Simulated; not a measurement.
# Dielectric response of LiBr (001) films, part 5 of 5

Wanted: ε of rocksalt LiBr (001) by finite fields on slabs, and the band edges against the vacuum where run.

Plane-wave DFT, r2SCAN, built-in PAW.

So far, gap on the k-mesh (eV): step 2 (relaxing the film, 6 atoms, units 3) 5.68; step 21 (atoms held, 16 atoms, units 8, field 0.1 V/Å) 5.21; step 22 (atoms held, 16 atoms, units 8, field -0.1 V/Å) 5.21; step 24 (field on, atoms free, 16 atoms, units 8, field 0.05 V/Å) 5.71; step 25 (field on, atoms free, 16 atoms, units 8, field -0.05 V/Å) 5.71.

**29. The same run with other settings**

This step: plane-wave DFT, r2SCAN, built-in PAW.

System of this step: LiBr (001), 3 units. The cell holds 6 atoms: 3 Li and 3 Br. Its edges and angles: a = 3.889 Å, b = 3.889 Å, c = 23.500 Å, α = 90.0°, β = 90.0°, γ = 90.0°. It derives from LiBr (rocksalt LiBr). Vacuum lies along c.

A run with a changed input: it repeats the earlier run at 0.1 V/Å, 3 units with scf.convergence.dr2_threshold from 1e-10 to 0.0001 and kpoints.mp_grid.shift to [0.5, 0.5, 0.0].

File input.yaml:

```yaml
crystal:
  lattice:
    - [3.8890873, 0.0, 0.0]
    - [0.0, 3.8890873, 0.0]
    - [0.0, 0.0, 23.5]
  atoms:
    - { symbol: Li, position: [0.5, 0.5, 0.3895865931] }
    - { symbol: Br, position: [0.0, 0.0, 0.3816693849] }
    - { symbol: Li, position: [0.0, 0.0, 0.4999999998] }
    - { symbol: Br, position: [0.5, 0.5, 0.5] }
    - { symbol: Li, position: [0.5, 0.5, 0.6104134067] }
    - { symbol: Br, position: [0.0, 0.0, 0.6183306155] }
kpoints:
  mp_grid: { grid: [8, 8, 1], shift: [0.5, 0.5, 0.0] }
hamiltonian:
  xc: r2scan
scf:
  occupations: { method: fixed }
  convergence: { dr2_threshold: 0.0001 }
efield:
  axis: 3
  dipole_correction: true
  ramp_position: 0.97
  ramp_width: 0.06
  amplitude: 0.1
output:
  write_potential: true
  write_density: true
  volumetric_format: npy
```

Run with:

```
> dft run input.yaml --threads 4 --pin off --max-ram 8192MiB --backend cpu --events-out ev --progress --plain --runs-dir out
```

Numbers of over 12 decimals in the logs are rounded to 6 here.

The log of the run:

```text
[...]
Crystal: 6 atoms, lattice volume = 355.438 Å³
Basis set: ecut = 500 eV, 8949 PW (Γ), exchange–correlation on 120×120×720 points (64 copies of the dense FFT grid, shifted against one another)
Bands: 21, of which v1, the nominal top of the filled ones, is band 15 counted from 1 (14 counted from 0)
Symmetry: 8 space group operations
k-points: 10 of 64
[...]
SCF iter   1: F=—  HF=-9004.027923 eV  |F-HF|=—  |Δ(HF+E_count)|=         —  Δρ=1.61e-3  dr2=2.39e-2  dr2_τ=8.13e-3  ethr=1.77e-3  p=-0.000 e·Å  D=-2.88e-7 V/Å  ΔV_dip=0.00 eV  dr2_dipole=5.75e-3  V_vac-E_F(+/−)=7.96/5.82 eV  ⟨swp⟩=6.6  Hψ=1178  notcnv=0  defer=35
[...]
SCF iter   5: F=-9004.082060 eV  HF=-9004.082057 eV  |F-HF|=2.90e-6  |Δ(HF+E_count)|=   2.84e-5  Δρ=2.48e-5  dr2=1.95e-6  dr2_τ=8.57e-8  ethr=1.03e-7  p=0.050 e·Å  D=2.55e-2 V/Å  ΔV_dip=-0.60 eV  dr2_dipole=2.33e-9  V_vac-E_F(+/−)=7.66/6.12 eV  ⟨swp⟩=15.5  Hψ=1498  notcnv=0
SCF 1 converged in 5 iterations: F = -9004.082060 eV  dr2 = 1.95e-6
[...]
SCF converged after 5 iterations
[...]
Free energy (F): -9004.082060 eV
[...]
Internal energy: -9004.082060 eV  (E = F + TS)
E sigma→0 (E₀):  -9004.082060 eV
Fermi energy:    -3.912473 eV
Dipole field:    D = 0.025405 V/Å  (p = 0.049903 e·Å, saw-weighted, corrected)
Work function:   not extracted (applied field tilts the vacuum); planar V_es + V_field profile in the machine report
[...]
--- Band table (eV; the first three rows and the last of 10) ---
  k-point 0: bands = [... 11 lower, -4.3354, -4.0985, -4.0244, -4.0202, 1.8843, 2.3694, 2.9519, 3.6259, ... 2 higher]
  k-point 1: bands = [... 11 lower, -4.3850, -4.3063, -4.0564, -3.9839, 2.3329, 2.6782, 3.2603, 3.6586, ... 2 higher]
  k-point 2: bands = [... 11 lower, -4.3519, -4.2546, -4.1141, -3.9462, 2.7296, 3.1701, 3.3151, 3.8405, ... 2 higher]
  k-point 9: bands = [... 11 lower, -5.2200, -5.2138, -4.5311, -4.3545, 3.2527, 3.5323, 3.8352, 4.3985, ... 2 higher]
```

The job ended after 12 s (4 threads of Arm Neoverse N1, shared host; peak memory 1 GiB).

```csv
quantity,this run,earlier run,difference
dipole along the normal (e·Å),0.04990,0.05000,-9.3e-5
gap on the k-mesh (eV),5.797,5.552,0.24
```

What moves beyond 0.01 in its unit (for the dipole 0.5 % and 5e-5 e·Å): gap on the k-mesh (+0.244 eV).

The change shows in the results, which are not taken further.

**30. Varying the input: basis.ecutrho_ratio = 8**

Another changed input: it repeats the earlier run at 0.1 V/Å, 3 units with basis.ecutrho_ratio to 8.

Changes to input.yaml since step 29:

```diff
@@ -13,3 +13,3 @@
 kpoints:
-  mp_grid: { grid: [8, 8, 1], shift: [0.5, 0.5, 0.0] }
+  mp_grid: { grid: [8, 8, 1] }
 hamiltonian:
@@ -18,3 +18,3 @@
   occupations: { method: fixed }
-  convergence: { dr2_threshold: 0.0001 }
+  convergence: { dr2_threshold: 1.0e-10 }
 efield:
@@ -29 +29,3 @@
   volumetric_format: npy
+basis:
+  ecutrho_ratio: 8
```

The log of the run:

```text
[...]
Crystal: 6 atoms, lattice volume = 355.438 Å³
Basis set: ecut = 500 eV, 8949 PW (Γ), exchange–correlation on 180×180×972 points (64 copies of the dense FFT grid, shifted against one another)
Bands: 21, of which v1, the nominal top of the filled ones, is band 15 counted from 1 (14 counted from 0)
Symmetry: 8 space group operations
k-points: 15 of 64
[...]
SCF iter   1: F=—  HF=-9004.028116 eV  |F-HF|=—  |Δ(HF+E_count)|=         —  Δρ=1.61e-3  dr2=2.39e-2  dr2_τ=8.09e-3  ethr=1.77e-3  p=-0.000 e·Å  D=-2.60e-7 V/Å  ΔV_dip=0.00 eV  dr2_dipole=5.78e-3  V_vac-E_F(+/−)=7.87/5.73 eV  ⟨swp⟩=6.6  Hψ=1653  notcnv=0  defer=52
[...]
SCF iter   9: F=-9004.082039 eV  HF=-9004.082039 eV  |F-HF|=1.16e-10  |Δ(HF+E_count)|=   3.18e-9  Δρ=1.04e-7  dr2=4.27e-11  dr2_τ=2.93e-12  ethr=1.00e-12  p=0.050 e·Å  D=2.55e-2 V/Å  ΔV_dip=-0.60 eV  dr2_dipole=2.05e-13  V_vac-E_F(+/−)=7.57/6.03 eV  ⟨swp⟩=16.0  Hψ=2328  notcnv=0
SCF 1 converged in 9 iterations: F = -9004.082039 eV  dr2 = 4.27e-11
[...]
SCF converged after 9 iterations
[...]
Free energy (F): -9004.082039 eV
[...]
Internal energy: -9004.082039 eV  (E = F + TS)
E sigma→0 (E₀):  -9004.082039 eV
Fermi energy:    -3.822985 eV
Dipole field:    D = 0.025452 V/Å  (p = 0.049995 e·Å, saw-weighted, corrected)
Work function:   not extracted (applied field tilts the vacuum); planar V_es + V_field profile in the machine report
[...]
--- Band table (eV; the first three rows and the last of 15) ---
  k-point 0: bands = [... 11 lower, -4.2605, -4.2132, -3.9575, -3.9575, 1.7294, 2.2838, 2.8607, 3.5243, ... 2 higher]
  k-point 1: bands = [... 11 lower, -4.2475, -4.2163, -4.0806, -3.9353, 2.0086, 2.4347, 3.0182, 3.6077, ... 2 higher]
  k-point 2: bands = [... 11 lower, -4.4050, -4.1616, -4.1088, -3.8868, 2.4823, 2.8324, 3.3357, 3.5082, ... 2 higher]
  k-point 14: bands = [... 11 lower, -5.2601, -5.2601, -4.5361, -4.3627, 3.1710, 3.5984, 3.8034, 4.3326, ... 2 higher]
```

It took 25 s on 4 threads; peak memory 2.2 GiB; 98 s of CPU time.

This step gave:

- gap on the k-mesh: 5.552 eV
- dipole along the normal: 0.04999 e·Å

```csv
quantity,this run,earlier run,difference
dipole along the normal (e·Å),0.04999,0.05000,-1.0e-6
gap on the k-mesh (eV),5.552,5.552,-1.5e-5
```

Nothing in the table moves by 0.01 in its unit (for the dipole 0.5 % and 5e-5 e·Å). The run took 9 SCF cycles against 11.

**31. Outcome**

| Property | Result |
| --- | --- |
| electronic ε from the thickness series | 3.19 |
| static ε from the thickness series | 11.4 |
| local electronic ε, middle of 8 units | 3.20 |

**Reading.** The films give an electronic ε of 3.19 and a static ε of 11.4. The slope of the series and the field inside the thickest film give 3.19 and 3.20, in agreement. Ions raise ε from 3.19 to 11.4. The in-plane lattice constants are held at typed bulk values. Semilocal functionals tend to overestimate the electronic ε a little.

[Logs are printed without paths, hosts, clocks, repeated set-up lines and the standing remarks that a program may print on its own settings, such as how far it seeks lower states.]

[Hosts, paths, dates, database ids (printed as entryN), source tags and the programs' standing remarks are cut or masked in the printed files.]

[Maps of the electrostatic potential energy from the program leave out the sawtooth potential of an applied field or a dipole correction, so their vacuum need not be flat; planar profiles and work functions include it.]
